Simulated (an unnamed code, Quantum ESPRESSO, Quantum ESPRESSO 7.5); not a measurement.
## Complex bands of HfO2, fluorite type, lattice constant set to 4.795 Å

Wanted: the complex band structure of HfO2, fluorite type, lattice constant set to 4.795 Å, as for a tunnel barrier.

Main program and level: Quantum ESPRESSO 7.5; plane-wave DFT, LDA, JTH PAW pseudopotentials (cross-check by the unnamed code with PAW datasets).

**1. The starting structure**

Symmetry: Fm-3m, No. 225, cubic system. Conventional cell: a = 4.795 Å, b = 4.795 Å, c = 4.795 Å, α = 90.00°, β = 90.00°, γ = 90.00°. Nearest to Hf lie 8 O at 2.08 Å. O has 4 Hf at 2.08 Å nearest. Farther neighbours and most contacts between anions are not listed.

**2. Self-consistent run**

pwcond needs a cell whose third axis lies along the current and stands perpendicular to the other two.

scf.in

```
&control
  prefix = 'scf'
  outdir = './out'
  pseudo_dir = './pseudo'
  calculation = 'scf'
  tprnfor = .true.
/
&system
  ibrav = 0
  nat = 6
  ntyp = 2
  ecutwfc = 45
  ecutrho = 360
  occupations = 'fixed'
  nbnd = 28
/
&electrons
  conv_thr = 1e-09
  mixing_beta = 0.6
  electron_maxstep = 120
/
ATOMIC_SPECIES
  Hf  178.4900  Hf.LDA_PW-JTH.UPF
  O   15.9990  O.LDA_PW-JTH.UPF
CELL_PARAMETERS angstrom
  3.39057701578949 0.00000000000000 0.00000000000000
  0.00000000000000 3.39057701578949 0.00000000000000
  0.00000000000000 0.00000000000000 4.79500000000000
ATOMIC_POSITIONS crystal
  Hf  0.000000000000 0.000000000000 0.000000000000
  O   0.500000000000 0.000000000000 0.250000000000
  O   0.000000000000 0.500000000000 0.250000000000
  Hf  0.500000000000 0.500000000000 0.500000000000
  O   0.500000000000 0.000000000000 0.750000000000
  O   0.000000000000 0.500000000000 0.750000000000
K_POINTS automatic
  8 8 6 0 0 0
```

Started as:

```
OMP_NUM_THREADS=1 mpirun -n 2 pw.x -nk 2 -in scf.in > scf.out
```

The program printed:

```text
Program PWSCF v.7.5 starts
[citation notice left out]

     Parallel version (MPI & OpenMP), running on       2 processor cores
     Number of MPI processes:                 2
     Threads/MPI process:                     1

     MPI processes distributed on     1 nodes
[...]
Current dimensions of program PWSCF are:
     Max number of different atomic species (ntypx) = 10
     Max number of k-points (npk) =  40000
     Max angular momentum in pseudopotentials (lmaxx) =  4
     file Hf.LDA_PW-JTH.UPF: wavefunction(s)  5S 5P 6P 5D 0D renormalized
     file O.LDA_PW-JTH.UPF: wavefunction(s)  0S 2P 0P renormalized
     Found identity + ( -0.5000 -0.5000 -0.5000) symmetry
     This is a supercell, fractional translations are disabled
     Message from routine setup:
     using ibrav=0 with symmetry is DISCOURAGED, use correct ibrav instead

     K-points division:     npool     =       2
     Subspace diagonalization in iterative solution of the eigenvalue problem:
     a serial algorithm will be used

     G-vector sticks info
     --------------------
     sticks:   dense  smooth     PW     G-vecs:    dense   smooth      PW
     Sum        1185     593    185                42975    15271    2661

     Using Slab Decomposition

     bravais-lattice index     =            0
     lattice parameter (alat)  =       6.4073  a.u.
     unit-cell volume          =     371.9910 (a.u.)^3
     number of atoms/cell      =            6
     number of atomic types    =            2
     number of electrons       =        48.00
     number of Kohn-Sham states=           28
     kinetic-energy cutoff     =      45.0000  Ry
     charge density cutoff     =     360.0000  Ry
     scf convergence threshold =      1.0E-09
     mixing beta               =       0.6000
     number of iterations used =            8  plain     mixing
     Exchange-correlation= SLA PW NOGX NOGC
                           (   1   4   0   0   0   0   0)

     celldm(1)=   6.407262  celldm(2)=   0.000000  celldm(3)=   0.000000
     celldm(4)=   0.000000  celldm(5)=   0.000000  celldm(6)=   0.000000

     crystal axes: (cart. coord. in units of alat)
               a(1) = (   1.000000   0.000000   0.000000 )
               a(2) = (   0.000000   1.000000   0.000000 )
               a(3) = (   0.000000   0.000000   1.414214 )

     reciprocal axes: (cart. coord. in units 2 pi/alat)
               b(1) = (  1.000000  0.000000  0.000000 )
               b(2) = (  0.000000  1.000000  0.000000 )
               b(3) = (  0.000000  0.000000  0.707107 )

     PseudoPot. # 1 for Hf read from file:
     ./pseudo/Hf.LDA_PW-JTH.UPF
     Pseudo is Projector augmented-wave + core cor, Zval = 12.0
     Generated using ATOMPAW code
     Shape of augmentation charge: SINC**2
     Using radial grid of 1119 points,  6 beta functions with:
                l(1) =   0
                l(2) =   0
                l(3) =   1
                l(4) =   1
                l(5) =   2
                l(6) =   2
     Q(r) pseudized with 0 coefficients

     PseudoPot. # 2 for O  read from file:
     ./pseudo/O.LDA_PW-JTH.UPF
     Pseudo is Projector augmented-wave + core cor, Zval =  6.0
     Generated using ATOMPAW code
     Shape of augmentation charge: SINC**2
     Using radial grid of  943 points,  4 beta functions with:
                l(1) =   0
                l(2) =   0
                l(3) =   1
                l(4) =   1
     Q(r) pseudized with 0 coefficients

     atomic species   valence    mass     pseudopotential
     Hf               12.00   178.49000     Hf( 1.00)
     O                 6.00    15.99900     O ( 1.00)

     16 Sym. Ops., with inversion, found

   Cartesian axes

     site n.     atom                  positions (alat units)
         1        Hf     tau(   1) = (   0.0000000   0.0000000   0.0000000  )
         2        O      tau(   2) = (   0.5000000   0.0000000   0.3535534  )
         3        O      tau(   3) = (   0.0000000   0.5000000   0.3535534  )
         4        Hf     tau(   4) = (   0.5000000   0.5000000   0.7071068  )
         5        O      tau(   5) = (   0.5000000   0.0000000   1.0606602  )
         6        O      tau(   6) = (   0.0000000   0.5000000   1.0606602  )

     number of k points=    60
                       cart. coord. in units 2pi/alat
        k(    1) = (   0.0000000   0.0000000   0.0000000), wk =   0.0052083
        k(    2) = (   0.0000000   0.0000000   0.1178511), wk =   0.0104167
        k(    3) = (   0.0000000   0.0000000   0.2357023), wk =   0.0104167
        k(    4) = (   0.0000000   0.0000000  -0.3535534), wk =   0.0052083
        k(    5) = (   0.0000000   0.1250000   0.0000000), wk =   0.0208333
        k(    6) = (   0.0000000   0.1250000   0.1178511), wk =   0.0416667
        k(    7) = (   0.0000000   0.1250000   0.2357023), wk =   0.0416667
        k(    8) = (   0.0000000   0.1250000  -0.3535534), wk =   0.0208333
        k(    9) = (   0.0000000   0.2500000   0.0000000), wk =   0.0208333
        k(   10) = (   0.0000000   0.2500000   0.1178511), wk =   0.0416667
[...]
k(   60) = (  -0.5000000  -0.5000000  -0.3535534), wk =   0.0052083

     Dense  grid:    42975 G-vectors     FFT dimensions: (  40,  40,  60)

     Smooth grid:    15271 G-vectors     FFT dimensions: (  27,  27,  40)

     Estimated max dynamical RAM per process >     120.29 MB

     Estimated total dynamical RAM >     230.09 MB

     Initial potential from superposition of free atoms

     starting charge      47.9969, renormalised to      48.0000
     Starting wfcs are   68 randomized atomic wfcs
     Checking if some PAW data can be deallocated...

     total cpu time spent up to now is        3.0 secs

     per-process dynamical memory:    59.9 Mb

     Self-consistent Calculation

     iteration #  1     ecut=    45.00 Ry     beta= 0.60
     Davidson diagonalization with overlap
     ethr =  1.00E-02,  avg # of iterations =  2.0

     total cpu time spent up to now is        4.8 secs

     total energy              =   -1519.49241407 Ry
     estimated scf accuracy    <       1.99715146 Ry

     iteration #  2     ecut=    45.00 Ry     beta= 0.60
[...]
total energy              =   -1520.11077403 Ry
     estimated scf accuracy    <       1.15761851 Ry

     iteration #  3     ecut=    45.00 Ry     beta= 0.60
[...]
total energy              =   -1520.33621027 Ry
     estimated scf accuracy    <       0.01048737 Ry

     iteration #  4     ecut=    45.00 Ry     beta= 0.60
[...]
total energy              =   -1520.33851307 Ry
     estimated scf accuracy    <       0.01589093 Ry

     iteration #  5     ecut=    45.00 Ry     beta= 0.60
[...]
total energy              =   -1520.34308413 Ry
     estimated scf accuracy    <       0.00059072 Ry

     iteration #  6     ecut=    45.00 Ry     beta= 0.60
[...]
total energy              =   -1520.34278789 Ry
     estimated scf accuracy    <       0.00085921 Ry

     iteration #  7     ecut=    45.00 Ry     beta= 0.60
[...]
total energy              =   -1520.34288917 Ry
     estimated scf accuracy    <       0.00003998 Ry

     iteration #  8     ecut=    45.00 Ry     beta= 0.60
[...]
total energy              =   -1520.34290251 Ry
     estimated scf accuracy    <       0.00000033 Ry

     iteration #  9     ecut=    45.00 Ry     beta= 0.60
[...]
total energy              =   -1520.34290275 Ry
     estimated scf accuracy    <       0.00000015 Ry

     iteration # 10     ecut=    45.00 Ry     beta= 0.60
[...]
total energy              =   -1520.34290267 Ry
     estimated scf accuracy    <       0.00000021 Ry

     iteration # 11     ecut=    45.00 Ry     beta= 0.60
[...]
total energy              =   -1520.34290269 Ry
     estimated scf accuracy    <       0.00000001 Ry

     iteration # 12     ecut=    45.00 Ry     beta= 0.60
[...]
End of self-consistent calculation

          k = 0.0000 0.0000 0.0000 (  1891 PWs)   bands (ev):

   -44.9036 -44.8556 -14.4939 -13.7774 -13.7774 -13.5171 -13.5171 -13.5171
    -4.2030  -2.0616  -0.8266  -0.1513   7.6318   8.8555   8.8555   8.8555
    11.5550  11.5550  13.5225  13.5225  14.6875  14.6875  14.6875  15.3950
    19.4085  19.4172  19.4172  22.3972

          k = 0.0000 0.0000 0.1179 (  1895 PWs)   bands (ev):

   -44.9004 -44.8588 -14.4388 -13.7604 -13.7604 -13.5957 -13.5349 -13.5349
    -4.0007  -1.9634  -1.1037  -0.3254   8.0211   8.9632   8.9632   9.2413
    11.1716  11.1716  13.8515  13.8515  13.8952  14.7193  14.7193  14.7865
    19.5326  19.5919  19.8037  21.4250

          k = 0.0000 0.0000 0.2357 (  1900 PWs)   bands (ev):

   -44.8916 -44.8676 -14.2819 -13.7985 -13.7135 -13.7135 -13.5834 -13.5834
    -3.4422  -1.7979  -1.6801  -0.7519   9.0692   9.2824   9.2824  10.2864
    10.4645  10.4645  12.2678  13.3760  14.3686  14.3686  14.7627  14.7627
    19.8647  20.0394  20.3327  20.9402

          k = 0.0000 0.0000-0.3536 (  1900 PWs)   bands (ev):

   -44.8796 -44.8796 -14.0516 -14.0516 -13.6488 -13.6488 -13.6488 -13.6488
    -2.6512  -2.6512  -1.2499  -1.2499   9.7969   9.7969   9.7969   9.7969
    10.5550  10.5550  11.7539  11.7539  14.6860  14.6860  14.6860  14.6860
    20.3661  20.3661  20.4224  20.4224

          k = 0.0000 0.1250 0.0000 (  1899 PWs)   bands (ev):

   -44.9000 -44.8556 -14.4445 -13.8495 -13.7639 -13.6170 -13.5382 -13.5232
    -3.9795  -1.9695  -0.9103  -0.3418   7.8603   8.9701   8.9909   9.2685
    11.2819  11.5555  13.2778  13.6347  14.2238  14.2752  14.7250  15.3105
    19.6198  19.6821  19.8079  21.5949

          k = 0.0000 0.1250 0.1179 (  1893 PWs)   bands (ev):

   -44.8970 -44.8586 -14.4017 -13.8238 -13.7481 -13.7062 -13.5396 -13.5346
    -3.7998  -1.8904  -1.1542  -0.4820   8.2260   9.0839   9.0927   9.5889
    11.0325  11.1548  13.6398  13.8303  13.9694  14.2836  14.3386  14.7391
    19.8363  19.8761  19.9852  21.3812

[...]
highest occupied, lowest unoccupied level (ev):    15.3950   19.4085

!    total energy              =   -1520.34290269 Ry
     total all-electron energy =     -1520.342903 Ry
     estimated scf accuracy    <          6.6E-11 Ry

     The total energy is the sum of the following terms:
     one-electron contribution =     -23.63974135 Ry
     hartree contribution      =      47.37702838 Ry
     xc contribution           =     -81.83424037 Ry
     ewald contribution        =    -286.88104470 Ry
     one-center paw contrib.   =   -1175.36490464 Ry

     convergence has been achieved in  12 iterations

     Forces acting on atoms (cartesian axes, Ry/au):

     atom    1 type  1   force =     0.00000000    0.00000000    0.00000000
     atom    2 type  2   force =     0.00000000    0.00000000   -0.00000001
     atom    3 type  2   force =     0.00000000    0.00000000   -0.00000001
     atom    4 type  1   force =     0.00000000    0.00000000    0.00000000
     atom    5 type  2   force =     0.00000000    0.00000000    0.00000001
     atom    6 type  2   force =     0.00000000    0.00000000    0.00000001

     Total force =     0.000000     Total SCF correction =     0.000003
     SCF correction compared to forces is large: reduce conv_thr to get better values

[...]
=------------------------------------------------------------------------------=
   JOB DONE.
=------------------------------------------------------------------------------=
```

The job ended after 33 s (2 MPI ranks of Intel Xeon Platinum 8488C (Sapphire Rapids), shared host; peak memory 0.34 GiB).

Numbers from this step:

- free energy: -20685.3190 eV
- valence top, on the run's zero: 15.39 eV
- conduction bottom, on the run's zero: 19.41 eV
- gap by band count: 4.013 eV

The program's own clock; routines nest. Time by routine:

| routine | wall time (s) | calls |
| --- | --- | --- |
| PWSCF | 32.32 | 1 |
| electrons | 28.94 | 1 |
| c_bands | 22.05 | 12 |
| cegterg | 19.52 | 360 |
| h_psi | 13.81 | 1418 |
| fftw | 11 | 67384 |
| vloc_psi | 10.88 | 1418 |
| sum_band | 4.85 | 12 |
| init_run | 2.83 | 1 |
| calbec | 2.15 | 1898 |
| h_psi:calbec | 1.56 | 1418 |
| wfcinit | 1.53 | 1 |
| newd | 1.42 | 13 |
| add_vuspsi | 1.09 | 1418 |

The run needed 12 iterations to bring the estimated error under 1e-09 Ry.

(Part 1 of 4 ends here.)

[Logs are printed without paths, hosts, clocks, repeated set-up lines and the standing remarks that a program may print on its own settings, such as how far it seeks lower states.]

[Hosts, paths, dates, database ids (printed as entryN), source tags and the programs' standing remarks are cut or masked in the printed files.]

[Maps of the electrostatic potential energy from the unnamed code leave out the sawtooth potential of an applied field or a dipole correction, so their vacuum need not be flat; planar profiles and work functions include it.]
